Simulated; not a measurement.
Entries from a set of simulations; values are calculated unless marked as measured.

```
Current across vacuum gaps: Ni(111) / 4.0 Å vacuum / Ni(111) and others
1.0
     2.49184    0.00000    0.00000
    -1.24592    2.15800    0.00000
     0.00000    0.00000   62.76081
Ni
24
Direct
  0.00000 0.00000 0.11153
  0.33333 0.66667 0.14395
  0.66667 0.33333 0.17637
  0.00000 0.00000 0.20879
  0.33333 0.66667 0.24121
  0.66667 0.33333 0.27362
  0.00000 0.00000 0.30604
  0.33333 0.66667 0.33846
  0.66667 0.33333 0.37088
  0.00000 0.00000 0.40330
  0.33333 0.66667 0.43571
  0.66667 0.33333 0.46813
  0.33333 0.66667 0.53187
  0.66667 0.33333 0.56429
  0.00000 0.00000 0.59670
  0.33333 0.66667 0.62912
  0.66667 0.33333 0.66154
  0.00000 0.00000 0.69396
  0.33333 0.66667 0.72638
  0.66667 0.33333 0.75879
  0.00000 0.00000 0.79121
  0.33333 0.66667 0.82363
  0.66667 0.33333 0.85605
  0.00000 0.00000 0.88847
# method: plane-wave DFT, PBE, PAW files, collinear spin; density and current solved under bias between two reservoirs (Landauer), atoms on ideal sites; PAW set soft_1 (and 2 further levels or steps)
# program: unnamed code
# settings of one run: cutoff 420 eV, 9×9×1 k-mesh, Fermi-Dirac occupations, smearing width 0.1 eV, left face Ni(111), right face Ni(111), gap 4 A, plane to plane, PAW set soft 1, starting moments on Ni, summing to 24 μB
# cost: 2 runs, 62 min in all on 4 threads of Arm Neoverse V1, shared host (the runs of this entry)
# notes: The run is spin-polarised, with a total moment of 14.34 μB a cell (absolute 16.59). The program’s warnings: xc potential rough in thin density. One magnetic start was tried, and the two spins conduct in parallel without mixing.
# I/V at 0.4 V, gap 4 Å: 0.1812 G0 per cell
# I/V at 0.4 V, gap 5.5 Å: 0.01272 G0 per cell
# decay constant β between the two widest gaps: 1.77 Å⁻¹
# apparent barrier ħ²β²/8m from the widest gaps: 2.99 eV
```

[Logs are printed without paths, hosts, clocks, repeated set-up lines and the standing remarks that a program may print on its own settings, such as how far it seeks lower states.]

[Hosts, paths, dates, database ids (printed as entryN), source tags and the programs' standing remarks are cut or masked in the printed files.]
